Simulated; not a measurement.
**How many bands does the GW gap of Hf2CO2 (MXene monolayer) need?**

Aim: see how the G0W0 gap of Hf2CO2 (MXene monolayer) on PBE moves with empty bands and screening cutoff, and what each rung costs.

Method: G0W0 on PBE, plane waves, PAW; PAW set soft_1.

## 1. The structure

The cell holds 5 atoms: 1 C, 2 Hf and 2 O. Cell: a = 3.261 Å, b = 3.261 Å, c = 32.500 Å, α = 90.0°, β = 90.0°, γ = 120.0°. Vacuum lies along c.

The structure was relaxed with PBE-D3(BJ). The runs that relaxed it are not among those shown. Spin-orbit coupling is left out unless a step names it. The Coulomb interaction is cut off across the vacuum.

## 2. 100 empty bands, screening to 28 eV

G0W0 replaces the xc potential by the self-energy, built once from these orbitals. Only a window of levels is corrected, while the sums run over the empty bands that the input names. This step takes PAW set soft_1 files.

File input.yaml:

```yaml
crystal:
  lattice:
    - [3.2607968732, 0.0, 0.0]
    - [-1.6303984366, 2.8239329288, 0.0]
    - [0.0, 0.0, 32.5]
  atoms:
    - { symbol: C, position: [0.0, 0.0, 0.5] }
    - { symbol: Hf, position: [0.3333333333, 0.6666666667, 0.5423410371] }
    - { symbol: Hf, position: [0.6666666667, 0.3333333333, 0.4576589629] }
    - { symbol: O, position: [0.6666666667, 0.3333333333, 0.5712305693] }
    - { symbol: O, position: [0.3333333333, 0.6666666667, 0.4287694307] }
  periodic: [true, true, false]
kpoints:
  mp_grid: { grid: [6, 6, 1] }
hamiltonian:
  xc: pbe
  pseudopotentials: { kind: paw, paw: { folder: soft_1 } }
scf:
  occupations: { method: fixed }
gw:
  n_empty_bands: 100
  ecut_chi: 28
  qp_bands: [v2, c2]
  qp_kpoints: band_edges
  screening: { model: contour_deformation }
```

On the command line:

```bash
$ dft run input.yaml --threads 8 --pin off --max-ram 17510MiB --backend cpu --events-out ev --progress --plain --runs-dir out
```

Numbers of over 12 decimals in the logs are rounded to 6 here.

Output:

```text
Engine: dft, aarch64-unknown-linux-gnu
Pseudopotentials: kind: paw
Pseudopotential: C, paw, valence charge 4, recommended cutoff 420 eV (normal), soft_1/C.paw
Pseudopotential: Hf, paw, valence charge 26, recommended cutoff 420 eV (normal), soft_1/Hf.paw
Pseudopotential: O, paw, valence charge 6, recommended cutoff 420 eV (normal), soft_1/O.paw
Functional definition: PBE
  parameter kappa = 0.804
  parameter beta = 0.066725
  exchange = pbe_x(kappa = kappa, mu = beta*pi^2/3)
  correlation = pbe_c(beta = beta)
Crystal: 5 atoms, lattice volume = 299.269 Å³
Basis set: ecut = 420 eV, 5941 PW (Γ)
Bands: 41, of which v1, the nominal top of the filled ones, is band 34 counted from 1 (33 counted from 0)
Symmetry: 12 space group operations
Space group: P-3m1 (ITA 164), of the structure as read, at distance tolerance 6.7e-5 Å
k-points: 7 of 36
Non-local potential: C, projectors of the file, l = 0: 2, l = 1: 2, l = 2: 1
Non-local potential: Hf, projectors of the file, l = 0: 3, l = 1: 2, l = 2: 2, l = 3: 3
Non-local potential: O, projectors of the file, l = 0: 2, l = 1: 2, l = 2: 1
PAW form: soft (Blöchl's): semilocal exchange-correlation on the pseudo side does not see the compensation charge
PAW one-centre angular grid: C, 110 points (default); XC on 64 Gauss nodes
PAW one-centre angular grid: Hf, 590 points (default); XC on 64 Gauss nodes
PAW one-centre angular grid: O, 110 points (default); XC on 64 Gauss nodes
Initial density: superposition of atomic densities (neutral atoms: chi_scale 0, normalization atom)
Initial wavefunctions: pseudopotential atomic-orbital guess
Functional: x = pbe(κ = 0.804, μ = 0.219515), c = pbe(β = 0.066725)
SCF iter   1: F=—  HF=-32842.994509 eV  |F-HF|=—  |Δ(HF+E_count)|=         —  Δρ=7.96e-2  dr2=2.39e1  ethr=3.10e-3  ⟨swp⟩=6.3  Hψ=1413  notcnv=0  defer=33
preconditioner: auto → Resta (q_TF=auto, 2.131 Å⁻¹)  ε∞=2.0  [insulator: Δε(μ)=3.169 eV  Ē_g=17.365 eV  n_scr=22 (ndim 8)  ℏωp=17.2 eV  f_vac=0.761  ε∞_Penn≈2.0  vacuum switching on, ρ_ref=2.2e-2 e/Å³]
SCF iter   2: F=—  HF=-32837.365526 eV  |F-HF|=—  |Δ(HF+E_count)|=    5.63e0  Δρ=4.15e-2  dr2=3.41e0  ethr=3.10e-3  ⟨swp⟩=5.0  Hψ=909  notcnv=0  defer=30
SCF iter   3: F=—  HF=-32836.643593 eV  |F-HF|=—  |Δ(HF+E_count)|=   7.22e-1  Δρ=1.24e-2  dr2=4.17e-1  ethr=3.10e-3  ⟨swp⟩=2.9  Hψ=594  notcnv=0  defer=31
SCF iter   4: F=—  HF=-32836.599525 eV  |F-HF|=—  |Δ(HF+E_count)|=   4.41e-2  Δρ=8.06e-3  dr2=1.63e-1  ethr=6.13e-4  ⟨swp⟩=3.7  Hψ=707  notcnv=0  defer=33
SCF iter   5: F=—  HF=-32836.582957 eV  |F-HF|=—  |Δ(HF+E_count)|=   1.66e-2  Δρ=1.26e-3  dr2=4.39e-3  ethr=2.40e-4  ⟨swp⟩=3.3  Hψ=514  notcnv=0  defer=34
SCF iter   6: F=—  HF=-32836.582688 eV  |F-HF|=—  |Δ(HF+E_count)|=   2.69e-4  Δρ=6.38e-4  dr2=7.18e-4  ethr=6.46e-6  ⟨swp⟩=3.6  Hψ=831  notcnv=0  defer=34
SCF iter   7: F=—  HF=-32836.582776 eV  |F-HF|=—  |Δ(HF+E_count)|=   8.84e-5  Δρ=2.08e-4  dr2=1.81e-4  ethr=1.06e-6  ⟨swp⟩=2.7  Hψ=612  notcnv=0  defer=35
SCF iter   8: F=—  HF=-32836.582764 eV  |F-HF|=—  |Δ(HF+E_count)|=   1.25e-5  Δρ=6.92e-5  dr2=1.77e-5  ethr=2.67e-7  ⟨swp⟩=2.9  Hψ=527  notcnv=0  defer=33
SCF iter   9: F=—  HF=-32836.582766 eV  |F-HF|=—  |Δ(HF+E_count)|=   2.16e-6  Δρ=1.22e-5  dr2=2.68e-7  ethr=2.61e-8  ⟨swp⟩=3.4  Hψ=628  notcnv=0  defer=31
SCF iter  10: F=-32836.582766 eV  HF=-32836.582766 eV  |F-HF|=1.32e-8  |Δ(HF+E_count)|=   1.09e-7  Δρ=3.92e-6  dr2=2.06e-8  ethr=1.00e-12  ⟨swp⟩=38.4  Hψ=6501  notcnv=2
SCF 1 converged in 10 iterations: F = -32836.582766 eV  dr2 = 2.06e-8
  greatest PAW one-centre occupation: 0.999 electrons in one spin orbital (limit 2), on the Hf atom at site 2 (counted from 0), in its partial waves of l = 0
NSCF: frozen V_eff on 7 k-points
G₀W₀ screening: q 1/7
[... further progress lines ...]
SCF converged after 10 iterations
Free energy (F): -32836.582766 eV
Harris-Foulkes:  -32836.582766 eV  (|F-HF|=1.32e-8)
Internal energy: -32836.582766 eV  (E = F + TS)
E sigma→0 (E₀):  -32836.582766 eV
Fermi energy:    -5.353397 eV
--- Per-component energies (eV) ---
  E_band       = -1461.925343
  E_kinetic    = 1234.991142
  E_local      = -298775.224256  (includes V_loc(G=0)·N_el)
  E_nonlocal   = 253.317908
  E_hartree    = 148397.777817
  E_xc         = -723.455634
  E_vxc        = -750.595291  (∫ρ·V_xc dr)
  E_paw        = -15824.041933  (= ΣΔE_a)
  E_vpaw       = -219.992430  (= ΣTr[D̂ρ^β])
  E_aug_tail   = 0.001606  (compensation charges beyond the density's cutoff)
  E_ewald      = 132600.050585
  E_smearing   = -0.000000  (= −TS)
  E_closure    = -0.000000  (closes the sum)
  Σ components = -32836.582766   (vs F -32836.582766, Δ=0.00e0)
--- Band table (eV; the first three rows and the last of 7) ---
  k-point 0: bands = [... 30 lower, -9.6322, -6.7493, -5.3534, -5.3534, -3.0983, -3.0983, -2.7558, -1.4274 (-1.4274°), ... 3 higher]
  k-point 1: bands = [... 30 lower, -9.2650, -7.0539, -6.3828, -6.0621, -3.5534, -2.2038, -2.1875, -1.3326 (-1.3326°), ... 3 higher]
  k-point 2: bands = [... 30 lower, -9.3788, -8.0635, -6.8140, -6.5323, -4.1422, -1.7382, -1.1207, -0.8590, ... 3 higher]
  k-point 6: bands = [... 30 lower, -9.2447, -7.8437, -7.8043, -7.8043, -2.7597, -1.7583, -1.7583, -0.8334, ... 3 higher]
  ° read free of the cell's end (the report's vacuum.weakly_bound_levels)
--- G₀W₀: contour deformation, 7 samples at zero and on the imaginary axis and 2 off it, 36 q-points, 100 empty bands' worth ---
  eigenvalues of the whole cell's RPA ε∞ on this k-mesh (on a slab, of 1 + 4πα/V) = 1.1661, 3.5090, 3.5090; static W/v taken at q = 0 is 0.489484
  bands read: the sum over 134 bands ends inside a degenerate multiplet in 1 slot, whose members it reads at an even weight; the widest, k=0: bands 134 to 135 (counted from 1) at 1/2 each
  gw.qp_kpoints: band_edges: 6 of 7 stored k-points solved, in 1 pass; an edge of the gap read off the rows below is read off those points alone
    valence top: of the k-points left out ik 5 came nearest to being solved in a further pass, in band 34 (counted from 1, as in the quasiparticle table): it holds the edge there only if its correction is more favourable than any solved in that band by at least 1.747 eV; those differ by 0.379 eV
    conduction bottom: of the k-points left out ik 5 came nearest to being solved in a further pass, in band 35 (counted from 1, as in the quasiparticle table): it holds the edge there only if its correction is more favourable than any solved in that band by at least 0.958 eV; those differ by 0.277 eV
    ik  band        ε_KS         Σx   Σc(E_QP)       V_xc       Z   E_QP_lin       E_QP  E_QP is
     0    33     -5.3534   -19.8593     2.3526   -17.7329  0.7550    -5.1284    -5.1271  root
     0    34     -5.3534   -19.8593     2.3526   -17.7329  0.7550    -5.1284    -5.1271  root
     0    35     -3.0983   -11.6388    -3.9962   -16.8647  0.7620    -1.8034    -1.8686  root
     0    36     -3.0983   -11.6388    -3.9962   -16.8647  0.7620    -1.8034    -1.8686  root
     1    33     -6.3828   -21.5489     3.1572   -18.3129  0.7446    -6.4617    -6.4615  root
     1    34     -6.0621   -18.9091     2.2443   -16.8630  0.7511    -5.8649    -5.8639  root
     1    35     -3.5534   -11.8832    -3.6022   -16.5801  0.7636    -2.4123    -2.4586  root
     1    36     -2.2038   -12.1377    -4.1985   -17.6051  0.7489    -0.8547    -0.9350  root
     2    33     -6.8140   -20.7872     3.1312   -17.6304  0.7405    -6.8397    -6.8396  root
     2    34     -6.5323   -19.0531     2.5557   -16.6536  0.7463    -6.3766    -6.3760  root
     2    35     -4.1422   -12.5894    -3.0925   -16.6778  0.7642    -3.1116    -3.1463  root
     2    36     -1.7382   -11.0979    -4.5012   -16.8430  0.7436    -0.4312    -0.4943  root
     3    33     -6.8540   -21.0615     3.2702   -17.7494  0.7394    -6.8959    -6.8959  root
     3    34     -6.5007   -19.6061     2.7291   -17.0077  0.7460    -6.3705    -6.3700  root
     3    35     -4.3926   -12.8490    -2.9078   -16.7092  0.7644    -3.4077    -3.4402  root
     3    36     -1.8286   -11.2340    -4.5069   -16.9814  0.7405    -0.5296    -0.5882  root
     4    33     -7.1041   -18.5283     2.5005   -16.1482  0.7369    -6.9840    -6.9838  root
     4    34     -6.6089   -21.3838     3.2310   -18.1141  0.7421    -6.6477    -6.6477  root
     4    35     -3.3797   -11.8691    -3.6866   -16.6948  0.7605    -2.1880    -2.2406  root
     4    36     -2.2714   -12.5109    -3.7837   -17.4868  0.7453    -1.0121    -1.0791  root
     6    33     -7.8043   -21.9124     3.7633   -17.9967  0.7216    -7.9574    -7.9566  root
     6    34     -7.8043   -21.9124     3.7633   -17.9967  0.7216    -7.9574    -7.9566  root
     6    35     -2.7597   -12.0433    -4.1026   -17.3493  0.7546    -1.4891    -1.5562  root
     6    36     -1.7583   -10.8633    -4.4612   -16.5510  0.7450    -0.4574    -0.5318  root
```

Wall time 17 s (8 threads of Arm Neoverse V1, shared host); peak memory 1.1 GiB.

Numbers from this step:

- bands summed: 134
- plane waves in the screening matrix: 131
- q-points in the mesh: 36
- G0W0 gap on the mesh: 1.687 eV
- k of the valence top: 0, 0, 0
- k of the conduction bottom: 0, -0.5, 0
- starting gap on the mesh: 0.9608 eV
- Z at the valence top: 0.7550
- Z at the conduction bottom: 0.7644
- least direct G0W0 gap on the computed points: 2.930 eV

The gap on the mesh goes from 0.96 eV to 1.69 eV, a correction of +0.73 eV. Between the two edge states, bare exchange in place of the xc potential would open the gap by 5.99 eV, and correlation takes back 5.26 eV.

## 3. 240 empty bands, screening to 50 eV

Another rung: the empty bands reach about as high as the screening cutoff, so the two stay in balance.

input.yaml: that of step 2 with these lines changed.

```diff
@@ -19,5 +19,6 @@
   occupations: { method: fixed }
+  convergence: { dr2_threshold: 1.0e-10 }
 gw:
-  n_empty_bands: 100
-  ecut_chi: 28
+  n_empty_bands: 240
+  ecut_chi: 50.0
   qp_bands: [v2, c2]
```

Output:

```text
[...]
Crystal: 5 atoms, lattice volume = 299.269 Å³
Basis set: ecut = 420 eV, 5941 PW (Γ)
Bands: 41, of which v1, the nominal top of the filled ones, is band 34 counted from 1 (33 counted from 0)
[... 1 set-up line as in the run before ...]
[...]
k-points: 7 of 36
[...]
SCF iter   1: F=—  HF=-32842.994509 eV  |F-HF|=—  |Δ(HF+E_count)|=         —  Δρ=7.96e-2  dr2=2.39e1  ethr=3.10e-3  ⟨swp⟩=6.3  Hψ=1413  notcnv=0  defer=33
[...]
SCF iter  13: F=-32836.582766 eV  HF=-32836.582766 eV  |F-HF|=3.64e-11  |Δ(HF+E_count)|=   5.49e-8  Δρ=5.47e-8  dr2=5.65e-12  ethr=1.00e-12  ⟨swp⟩=38.1  Hψ=5463  notcnv=2
SCF 1 converged in 13 iterations: F = -32836.582766 eV  dr2 = 5.65e-12
[...]
NSCF: frozen V_eff on 7 k-points
G₀W₀ screening: q 1/7
[... further progress lines ...]
SCF converged after 13 iterations
Free energy (F): -32836.582766 eV
[...]
Internal energy: -32836.582766 eV  (E = F + TS)
E sigma→0 (E₀):  -32836.582766 eV
Fermi energy:    -5.353430 eV
[...]
--- Band table (eV; the first three rows and the last of 7) ---
  k-point 0: bands = [... 30 lower, -9.6322, -6.7493, -5.3534, -5.3534, -3.0983, -3.0983, -2.7558, -1.4275 (-1.4275°), ... 3 higher]
  k-point 1: bands = [... 30 lower, -9.2650, -7.0540, -6.3829, -6.0621, -3.5534, -2.2039, -2.1875, -1.3326 (-1.3326°), ... 3 higher]
  k-point 2: bands = [... 30 lower, -9.3788, -8.0636, -6.8140, -6.5323, -4.1422, -1.7382, -1.1207, -0.8590, ... 3 higher]
  k-point 6: bands = [... 30 lower, -9.2447, -7.8437, -7.8043, -7.8043, -2.7597, -1.7583, -1.7583, -0.8334, ... 3 higher]
  ° read free of the cell's end (the report's vacuum.weakly_bound_levels)
[...]
0    33     -5.3534   -19.8594     2.1487   -17.7329  0.7437    -5.3312    -5.3312  root
     0    34     -5.3534   -19.8594     2.1487   -17.7329  0.7437    -5.3312    -5.3312  root
     0    35     -3.0983   -11.6388    -4.2787   -16.8648  0.7561    -2.1161    -2.1511  root
     0    36     -3.0983   -11.6388    -4.2787   -16.8648  0.7561    -2.1161    -2.1511  root
     1    33     -6.3829   -21.5490     3.0672   -18.3129  0.7332    -6.5526    -6.5517  root
     1    34     -6.0621   -18.9092     2.0021   -16.8630  0.7415    -6.1062    -6.1061  root
     1    35     -3.5534   -11.8832    -3.8294   -16.5801  0.7568    -2.6592    -2.6858  root
     1    36     -2.2039   -12.1377    -4.4672   -17.6051  0.7423    -1.1597    -1.2036  root
[...]
6    33     -7.8043   -21.9124     3.6901   -17.9967  0.7106    -8.0319    -8.0299  root
     6    34     -7.8043   -21.9124     3.6901   -17.9967  0.7106    -8.0319    -8.0299  root
     6    35     -2.7597   -12.0433    -4.3197   -17.3493  0.7477    -1.7321    -1.7733  root
     6    36     -1.7583   -10.8634    -4.7388   -16.5511  0.7393    -0.7700    -0.8094  root
```

The job ended after 40 s (8 threads; peak memory 2.2 GiB).

This step gave:

```yaml
bands_summed: 274
plane_waves_in_the_screening_matrix: 211
q_points_in_the_mesh: 36
g0w0_gap_on_the_mesh: 1.742 eV
k_of_the_valence_top: 0, 0, 0
k_of_the_conduction_bottom: 0, -0.5, 0
starting_gap_on_the_mesh: 0.9608 eV
z_at_the_valence_top: 0.7437
z_at_the_conduction_bottom: 0.7562
least_direct_g0w0_gap_on_the_computed_points: 3.017 eV
```

Against the run with 6×6×1 mesh, 100 empty bands, screening to 28 eV, PAW set soft_1 files, the gap moves by +0.06 eV.

## 4. The runs together

Times are wall times on 8 threads of Arm Neoverse V1, shared host, good to a factor of about two.

```csv
mesh,files,frequency,bands summed,cutoff (eV),start (eV),G0W0 (eV),time,host memory (GiB)
6×6×1,PAW set soft_1,contour deformation,134,28,0.961,1.687,17 s,1.1
6×6×1,PAW set soft_1,contour deformation,274,50,0.961,1.742,40 s,2.2
```

The parts of the quasiparticle energy at the two band edges (eV; QP = start + Σx + Σc − Vxc):

```csv
run,edge,start,Σx,Σc,Vxc,Z,QP
134 bands,valence top,-5.35,-19.86,2.35,-17.73,0.76,-5.13
134 bands,conduction bottom,-4.39,-12.85,-2.91,-16.71,0.76,-3.44
274 bands,valence top,-5.35,-19.86,2.15,-17.73,0.74,-5.33
274 bands,conduction bottom,-4.39,-12.85,-3.06,-16.71,0.76,-3.59
```

## 5. Results

```yaml
134_bands_28_ev: 1.687 eV
274_bands_50_ev: 1.742 eV
estimated_limit_in_bands_and_cutoff: 1.80 eV
mesh_and_start: 6×6×1, PBE
```

A line in one over the bands through the two rungs gives 1.80 eV, +0.05 eV from the top rung; with two points alone it is an unchecked estimate. The rungs stand 0.11 eV (134 bands) and 0.05 eV (274 bands) from it. From 134 to 274 bands the gap moves by +0.06 eV while the time grows 2.3-fold. Σc changes by −0.20 eV at the valence top and −0.15 eV at the conduction bottom, so the levels themselves move more than the gap between them. The mesh in the plane is coarse for a sheet; gap and any exciton binding can still move on denser ones. The many-body steps are scalar-relativistic: spin-orbit coupling is not in them.

[Paths, hosts, dates, memory and timing lines, banners, echoed tables and standing remarks are left out of the program output.]

[Logs are printed without paths, hosts, clocks, repeated set-up lines and the standing remarks that a program may print on its own settings, such as how far it seeks lower states.]

[Runs of the session that timed out or met a known fault of the program may be left out.]

[Cells called generated may have been cut or substituted from an entry of the Crystallography Open Database or the Materials Project.]

[Hosts, paths, dates, database ids (printed as entryN), source tags and the programs' standing remarks are cut or masked in the printed files.]
